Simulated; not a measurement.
Computed results, one entry a study.

```json
{"subject": "Zn7Sn, from a guessed structure to a relaxed one", "lattice_ang": [[0.0, 3.9877, 3.9877], [3.9877, 0.0, 3.9877], [3.9877, 3.9877, 0.0]], "atoms": [["Sn", 1.0, 0.0, 0.0], ["Zn", 0.5, 0.5, 0.5], ["Zn", 0.5, 0.0, 0.0], ["Zn", 0.0, 0.5, 0.0], ["Zn", 0.5, 0.5, 0.0], ["Zn", 0.0, 0.5, 0.5], ["Zn", 0.5, 0.0, 0.5], ["Zn", 0.0, 0.0, 0.5]], "method": "DFT, PBEsol, plane-wave PAW, files of the set soft_1, scalar-relativistic, no spin, cell and ions relaxed at zero pressure; PAW set soft_1", "program": "unnamed code", "settings": "cutoff 420 eV, 6×6×6 k-mesh, Fermi-Dirac occupations, smearing width 0.05 eV, PAW set soft 1", "cost": "1 run, 5.4 s in all on 4 threads of INTEL XEON PLATINUM 8581C at 2.10GHz (Emerald Rapids), shared host (the runs of this entry)", "results": {"space_group_relaxed": "Fm-3m", "conventional_cell": "a = 7.975, b = 7.975, c = 7.975 Å; α = 90.0°, β = 90.0°, γ = 90.0°", "volume_per_atom": "15.85 Å³ (guess 15.24)"}}
```

```json
{"subject": "CdP3: relaxing a made-up structure", "lattice_ang": [[7.1142, -3.8334, -0.9746], [7.1142, 3.8334, -0.9746], [-2.7865, 0.0, 3.9623]], "atoms": [["Cd", 0.2419, 0.2419, 0.1897], ["Cd", 0.7581, 0.7581, 0.8103], ["P", 0.6279, 0.1831, 0.2145], ["P", 0.8169, 0.3721, 0.7855], ["P", 0.3721, 0.8169, 0.7855], ["P", 0.1831, 0.6279, 0.2145], ["P", 0.4075, 0.4075, 0.9288], ["P", 0.5925, 0.5925, 0.0712]], "method": "DFT, PBE, plane-wave PAW, files of the set soft_1, scalar-relativistic, no spin, cell and ions relaxed at zero pressure; PAW set soft_1", "program": "unnamed code", "settings": "cutoff 420 eV, 5×5×7 k-mesh, Fermi-Dirac occupations, smearing width 0.05 eV, PAW set soft 1", "cost": "1 run, 75 s in all on 4 threads of INTEL XEON PLATINUM 8581C at 2.10GHz (Emerald Rapids), shared host (the runs of this entry)", "results": {"space_group_relaxed": "C2/m", "conventional_cell": "a = 10.518, b = 7.667, c = 4.844 Å; α = 90.0°, β = 90.5°, γ = 90.0°", "volume_per_atom": "24.41 Å³ (guess 17.80)"}}
```

[Logs are printed without paths, hosts, clocks, repeated set-up lines and the standing remarks that a program may print on its own settings, such as how far it seeks lower states.]

[Hosts, paths, dates, database ids (printed as entryN), source tags and the programs' standing remarks are cut or masked in the printed files.]
